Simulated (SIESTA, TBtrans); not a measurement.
# 5 layers of LiF(001) between ordered CoFe, Fe at both faces (100) leads (relaxed at zero bias, lead layers held): electron transport

Aim: how much does the transmission of 5 layers of LiF(001) between ordered CoFe, Fe at both faces (100) leads (relaxed at zero bias, lead layers held) hang on the level of theory, and what does each level cost? The current runs along the third cell vector; the first and last atoms are layers of the leads.

Calculated with SIESTA 5.4.2 and TBtrans 5.4.2; PBE, numerical atomic orbitals (DZP), PseudoDojo norm-conserving files converted to PSML; other levels are named step by step, in the first sound run; inputs show where later runs differ.

## (1) Set-up

The cell holds 27 atoms: 8 Co, 9 Fe, 5 F and 5 Li. Cell: a = 2.857 Å, b = 2.857 Å, c = 35.556 Å, α = 90.0°, β = 90.0°, γ = 90.0°. Regions: left electrode layer, 6 atoms (3 Co and 3 Fe); scattering region, 15 atoms (2 Co, 3 Fe, 5 F and 5 Li); right electrode layer, 6 atoms (3 Co and 3 Fe). The structure's axis is c.

## (2) Relaxing the channel

The cell was put together by a script, and a conductance hangs on how the channel binds, so the channel relaxes first, in a cell of fixed length. The input lists the atoms that are held; the electrode layers are among them, since they must match the electrode run.

Input file RELAX.fdf:

```
SystemLabel RELAX
NumberOfAtoms 27
NumberOfSpecies 4
%block ChemicalSpeciesLabel
  1 27 Co
  2 26 Fe
  3 9 F
  4 3 Li
%endblock ChemicalSpeciesLabel
LatticeConstant 1.0 Ang
%block LatticeVectors
  2.857000 0.000000 0.000000
  0.000000 2.857000 0.000000
  0.000000 0.000000 35.556000
%endblock LatticeVectors
AtomicCoordinatesFormat Ang
%block AtomicCoordinatesAndAtomicSpecies
  0.000000 0.000000 0.714250 1
  1.428500 1.428500 2.142750 2
  0.000000 0.000000 3.571250 1
  1.428500 1.428500 4.999750 2
  0.000000 0.000000 6.428250 1
  1.428500 1.428500 7.856750 2
  0.000000 0.000000 9.285250 1
  1.428500 1.428500 10.713750 2
  1.428500 1.428500 12.963750 3
  0.000000 0.000000 12.963750 4
  0.000000 0.000000 15.013750 3
  1.428500 1.428500 15.013750 4
  1.428500 1.428500 17.063750 3
  0.000000 0.000000 17.063750 4
  0.000000 0.000000 19.113750 3
  1.428500 1.428500 19.113750 4
  1.428500 1.428500 21.163750 3
  0.000000 0.000000 21.163750 4
  1.428500 1.428500 23.413750 2
  0.000000 0.000000 24.842250 1
  1.428500 1.428500 26.270750 2
  0.000000 0.000000 27.699250 1
  1.428500 1.428500 29.127750 2
  0.000000 0.000000 30.556250 1
  1.428500 1.428500 31.984750 2
  0.000000 0.000000 33.413250 1
  1.428500 1.428500 34.841750 2
%endblock AtomicCoordinatesAndAtomicSpecies
%block DM.InitSpin
  1 1.80
  2 2.60
  3 1.80
  4 2.60
  5 1.80
  6 2.60
  7 1.80
  8 2.60
  19 2.60
  20 1.80
  21 2.60
  22 1.80
  23 2.60
  24 1.80
  25 2.60
  26 1.80
  27 2.60
%endblock DM.InitSpin
XC.Functional GGA
XC.Authors PBE
PAO.BasisSize DZP
PAO.EnergyShift 0.01 Ry
PAO.SplitNorm 0.15
Mesh.Cutoff 200 Ry
ElectronicTemperature 1200 K
Spin polarized
MaxSCFIterations 100
SCF.MustConverge false
SCF.DM.Tolerance 0.001
SCF.H.Tolerance 0.01 eV
SCF.Mixer.Method Pulay
SCF.Mixer.Weight 0.1
SCF.Mixer.History 8
WriteMullikenPop 1
PAO.Polarization.NonPerturbative true
%block kgrid.MonkhorstPack
  4 0 0 0.0
  0 4 0 0.0
  0 0 1 0.0
%endblock kgrid.MonkhorstPack
Diag.ParallelOverK true
MD.TypeOfRun Broyden
MD.Steps 14
MD.MaxForceTol 0.1 eV/Ang
MD.MaxDispl 0.15 Ang
Geometry.Must.Converge false
WriteForces true
WriteMDXmol true
%block Geometry.Constraints
  atom [1 -- 6]
  atom [22 -- 27]
%endblock Geometry.Constraints
```

Command:

```console
$ OMP_NUM_THREADS=1 mpirun -n 4 siesta RELAX.fdf > relax.out
```

Output:

```text
[set-up: chosen lines alone; mixer, timer, moment and ruler lines and repeats of a warning are left out throughout]
                           *  WELCOME TO SIESTA  *
reinit: Reading from file RELAX.fdf
reinit: System Label: RELAX
Semicore shell(s) with  8 electrons included in the valence for Co
Semicore shell(s) with  8 electrons included in the valence for Fe
Semicore shell(s) with  2 electrons included in the valence for Li
%block PAO.Basis                 # Define Basis set
# WARNING: This information might be incomplete!
Co                    5                    # Species label, number of l-shells
 n=3   0   1                         # n, l, Nzeta
   2.290
   1.000
 n=4   0   2                         # n, l, Nzeta
   6.393      4.640
   1.000      1.000
 n=3   1   1                         # n, l, Nzeta
   2.537
   1.000
 n=4   1   1                         # n, l, Nzeta
   6.393
   1.000
 n=3   2   2                         # n, l, Nzeta
   3.921      2.439
   1.000      1.000
Fe                    5                    # Species label, number of l-shells
 n=3   0   1                         # n, l, Nzeta
   2.379
   1.000
 n=4   0   2                         # n, l, Nzeta
   6.575      4.796
   1.000      1.000
 n=3   1   1                         # n, l, Nzeta
   2.635
   1.000
 n=4   1   1                         # n, l, Nzeta
   6.575
   1.000
 n=3   2   2                         # n, l, Nzeta
   4.098      2.575
   1.000      1.000
F                     3                    # Species label, number of l-shells
 n=2   0   2                         # n, l, Nzeta
   3.215      2.050
   1.000      1.000
 n=2   1   2                         # n, l, Nzeta
   3.929      2.489
   1.000      1.000
 n=3   2   1                         # n, l, Nzeta
   3.929
   1.000
Li                    3                    # Species label, number of l-shells
 n=1   0   1                         # n, l, Nzeta
   2.447
   1.000
 n=2   0   2                         # n, l, Nzeta
   8.986      6.783
   1.000      1.000
 n=2   1   1                         # n, l, Nzeta
   8.986
   1.000
%endblock PAO.Basis
siesta: System type = bulk
initatomlists: Number of atoms, orbitals, and projectors:     27   418   411
redata: Spin configuration                          = collinear
redata: Mesh Cutoff                                 =   200.0000 Ry
redata: Max. number of SCF Iter                     =      100
Total number of electrons:   330.000000
siesta: k-grid: Number of k-points = 11
  [ 1 -- 6 ]
  [ 22 -- 27 ]
                        Begin Broyden opt. move =      0
Attempting to read DM from file... Failed...
InitMesh: MESH = 30 x 30 x 320 = 288000
InitMesh: Mesh cutoff (required, used) =   200.000   223.860 Ry
[...]
iscf     Eharris(eV)        E_KS(eV)     FreeEng(eV)     dDmax    Ef(eV) dHmax(eV)
   scf:    1   -66946.899526   -67888.456615   -67889.142162  0.659960 -1.944208174.129717
   scf:    2   312158.207761    54309.808600    54309.537723  6.119095 -3.351183**********
   scf:    3   -23154.422024   -64491.109732   -64492.126250  6.284263 -3.251835631.437775
   scf:    4   -66638.091976   -68149.031412   -68149.837188  0.602240 -3.041799101.374168
   scf:    5   -68277.727787   -68264.732143   -68265.357860  0.280448 -3.153160 60.702285
   scf:    6   -68069.179644   -68237.385537   -68237.930586  0.298741 -3.482933103.789589
   scf:    7   -68261.237440   -68304.640049   -68305.122060  0.211314 -3.702253 36.645856
   scf:    8   -68328.302386   -68334.101846   -68334.603613  0.252134 -4.033248 17.787963
   scf:    9   -68311.615496   -68331.731843   -68332.243111  0.142363 -4.247817 25.428791
   scf:   10   -68328.409306   -68336.560922   -68337.063933  0.101135 -4.169846 11.482985
   scf:   11   -68327.951947   -68335.070263   -68335.614427  0.055108 -4.513125 20.246421
   scf:   12   -68330.901120   -68333.290332   -68333.797689  0.034656 -4.479039 22.493789
[... 116 or more further cycles, with the geometry moves between them ...]
   scf:    6   -68340.883444   -68340.912898   -68341.326124  0.015025 -4.793079  2.101299
   scf:    7   -68340.959306   -68340.958228   -68341.372214  0.009206 -4.790627  0.450784
   scf:    8   -68340.958235   -68340.958591   -68341.372529  0.000669 -4.789788  0.512424
   scf:    9   -68340.961770   -68340.960554   -68341.374525  0.000962 -4.788138  0.301174
   scf:   10   -68340.961024   -68340.960914   -68341.374909  0.000552 -4.787573  0.170299
   scf:   11   -68340.961019   -68340.961254   -68341.375347  0.000989 -4.785422  0.062795
   scf:   12   -68340.961288   -68340.961280   -68341.375371  0.000148 -4.785406  0.055703
   scf:   13   -68340.961081   -68340.961244   -68341.375337  0.000216 -4.784852  0.074004
   scf:   14   -68340.961293   -68340.961296   -68341.375394  0.000104 -4.785043  0.011818
   scf:   15   -68340.961290   -68340.961295   -68341.375389  0.000074 -4.785005  0.025656
   scf:   16   -68340.961282   -68340.961295   -68341.375395  0.000122 -4.784684  0.014549
   scf:   17   -68340.961311   -68340.961303   -68341.375396  0.000032 -4.784628  0.009875
SCF Convergence by DM+H criterion
max |DM_out - DM_in|         :     0.0000324983
max |H_out - H_in|      (eV) :     0.0098749407
SCF cycle converged after 17 iterations
[...]
siesta: E_KS(eV) =           -68340.9613
[...]
Max    0.071788    constrained
[...]
outcoor: Relaxed atomic coordinates (Ang):
[...]
siesta: Final energy (eV):
siesta:  Band Struct. =  -11692.559426
siesta:       Kinetic =   31831.906413
siesta:       Hartree =  112653.817476
siesta:         Edftu =       0.000000
siesta:       Eso     =       0.000000
siesta:    Ext. field =       0.000000
siesta:         Exch. =  -10884.072198
siesta:         Corr. =    -569.075669
siesta:     Bulk bias =       0.000000
siesta:   Exch.-corr. =  -11453.147867
siesta:  Ion-electron = -258729.183717
siesta:       Ion-ion =   57355.646391
siesta:       Ekinion =       0.000000
siesta: D3 dispersion =       0.000000
siesta:         Total =  -68340.961303
siesta:         Fermi =      -4.784628
siesta: Atomic forces (eV/Ang):
siesta:      1   -0.000000   -0.000000    0.016425
siesta:      2   -0.000000    0.000000   -0.004197
siesta:      3    0.000000   -0.000000    0.023710
siesta:      4   -0.000000   -0.000000   -0.013854
siesta:      5    0.000000    0.000000    0.056715
siesta:      6   -0.000000   -0.000000   -0.228415
siesta:      7   -0.000000   -0.000000   -0.027967
siesta:      8   -0.000000    0.000000    0.000220
siesta:      9    0.000000   -0.000000    0.003570
siesta:     10    0.000000    0.000000   -0.047617
siesta:     11    0.000000   -0.000000    0.020477
siesta:     12   -0.000000    0.000000   -0.009701
siesta:     13   -0.000000   -0.000000   -0.001605
siesta:     14   -0.000000   -0.000000    0.002330
siesta:     15   -0.000000   -0.000000   -0.023814
siesta:     16   -0.000000   -0.000000    0.007657
siesta:     17    0.000000   -0.000000   -0.005765
siesta:     18    0.000000   -0.000000    0.040117
siesta:     19   -0.000000   -0.000001    0.071788
siesta:     20   -0.000000   -0.000000    0.066419
siesta:     21   -0.000001   -0.000000    0.020003
siesta:     22   -0.000000   -0.000000    0.005680
siesta:     23    0.000000   -0.000000    0.028136
siesta:     24    0.000000    0.000000   -0.021356
siesta:     25    0.000000   -0.000000    0.017696
siesta:     26   -0.000000    0.000000   -0.000548
siesta:     27    0.000000   -0.000000    0.013416
siesta: ----------------------------------------
siesta:    Tot   -0.000001   -0.000002    0.009521
[...]
WARNING: BASIS_ENTHALPY and BASIS_HARRIS_ENTHALPY files are deprecated. They will be removed in future releases.
[...]
Mulliken Atomic Populations:
Atom #   charge [q] valence [e]      Sz [e]  Species
     1    -0.009526   17.009526    1.775063  Co
     2     0.009734   15.990266    2.979326  Fe
     3    -0.011532   17.011532    1.779238  Co
     4     0.013340   15.986660    2.990696  Fe
     5    -0.010878   17.010878    1.779108  Co
     6     0.023217   15.976783    2.983550  Fe
     7    -0.176207   17.176207    1.766527  Co
     8     0.315413   15.684587    3.146058  Fe
     9    -0.335696    7.335696    0.020594  F
    10     0.158062    2.841938   -0.027539  Li
    11    -0.391173    7.391173    0.000409  F
    12     0.419006    2.580994    0.004091  Li
    13    -0.394838    7.394838    0.000011  F
    14     0.378195    2.621805    0.002116  Li
    15    -0.391246    7.391246    0.000410  F
    16     0.418881    2.581119    0.004141  Li
    17    -0.335734    7.335734    0.020655  F
    18     0.157383    2.842617   -0.027462  Li
    19     0.315912   15.684088    3.148575  Fe
    20    -0.175103   17.175103    1.765314  Co
    21     0.022907   15.977093    2.983931  Fe
    22    -0.012127   17.012127    1.780775  Co
    23     0.013430   15.986570    2.990664  Fe
    24    -0.011299   17.011299    1.780037  Co
    25     0.010695   15.989305    2.979738  Fe
    26    -0.010060   17.010060    1.774965  Co
    27     0.009243   15.990757    2.974330  Fe
-------------------------------------------
 Total    -0.000000               41.375318
[...]
Job completed
Job completed
```

Elapsed: 7.6 min, on 4 MPI ranks of Arm Neoverse V1, shared host; peak memory 1.2 GiB.

Relaxation path:

```
step  energy less that of the first step (eV)
   1                                   0.0000
   2                                  -0.0282
   3                                  -0.0661
   4                                  -0.0674
```

The atoms that moved most (Å):

```csv
atom,dx,dy,dz,length
Fe8,0.000,0.000,-0.072,0.072
Fe19,0.000,0.000,0.070,0.070
F17,0.000,0.000,-0.020,0.020
Li18,0.000,0.000,0.019,0.019
Li10,0.000,0.000,-0.018,0.018
F9,0.000,0.000,0.018,0.018
Fe21,0.000,0.000,0.016,0.016
Li16,0.000,0.000,-0.012,0.012
```

The relaxed structure:

```xyz
27
Lattice="2.8570 0.0000 0.0000 0.0000 2.8570 0.0000 0.0000 0.0000 35.5560" Properties=species:S:1:pos:R:3 pbc="T T T"
Co    0.0000    0.0000    0.7143
Fe    1.4285    1.4285    2.1428
Co    0.0000    0.0000    3.5713
Fe    1.4285    1.4285    4.9998
Co    0.0000    0.0000    6.4283
Fe    1.4285    1.4285    7.8568
Co    0.0000    0.0000    9.2954
Fe    1.4285    1.4285   10.6420
F     1.4285    1.4285   12.9818
Li    0.0000    0.0000   12.9456
F     0.0000    0.0000   15.0160
Li    1.4285    1.4285   15.0257
F     1.4285    1.4285   17.0638
Li    0.0000    0.0000   17.0638
F     0.0000    0.0000   19.1117
Li    1.4285    1.4285   19.1017
F     1.4285    1.4285   21.1439
Li    0.0000    0.0000   21.1826
Fe    1.4285    1.4285   23.4841
Co    0.0000    0.0000   24.8333
Fe    1.4285    1.4285   26.2864
Co    0.0000    0.0000   27.6993
Fe    1.4285    1.4285   29.1278
Co    0.0000    0.0000   30.5563
Fe    1.4285    1.4285   31.9848
Co    0.0000    0.0000   33.4133
Fe    1.4285    1.4285   34.8418
```

Numbers from this step:

* free energy: -68341.3754 eV
* Fermi energy: -4.785 eV
* orbitals: 418
* largest force component on a free atom: 0.07179 eV/Å
* geometry steps: 5

Mulliken moment by element, in μB:

```csv
element,atoms,mean,spread (r.m.s.),least,largest
Co,8,1.77,0.01,1.76,1.78
Fe,9,3.02,0.07,2.98,3.15
F,5,0.01,0.01,0.00,0.02
Li,5,-0.01,0.02,-0.03,0.01
```

The atoms farthest from the mean of their element:

```csv
atom,"x, y, z (Å)",Mulliken moment (μB)
Fe19,"1.43, 1.43, 23.48",3.15
Fe8,"1.43, 1.43, 10.64",3.15
Fe27,"1.43, 1.43, 34.84",2.98
Fe2,"1.43, 1.43, 2.14",2.98
Fe25,"1.43, 1.43, 31.98",2.98
Fe6,"1.43, 1.43, 7.86",2.98
Fe21,"1.43, 1.43, 26.29",2.98
Fe4,"1.43, 1.43, 5.00",2.99
```

The path lists 4 of the run's 5 geometries; the energy of the last one is missing from the table. From the first geometry to the last the energy changes by -0.0719 eV.

(Part 1 of 5 ends here.)

[Logs are printed without paths, hosts, clocks, repeated set-up lines and the standing remarks that a program may print on its own settings, such as how far it seeks lower states.]

[Hosts, paths, dates, database ids (printed as entryN), source tags and the programs' standing remarks are cut or masked in the printed files.]

[The hand estimate by Mott's formula is printed only where it lies within 25 % of the full integral.]
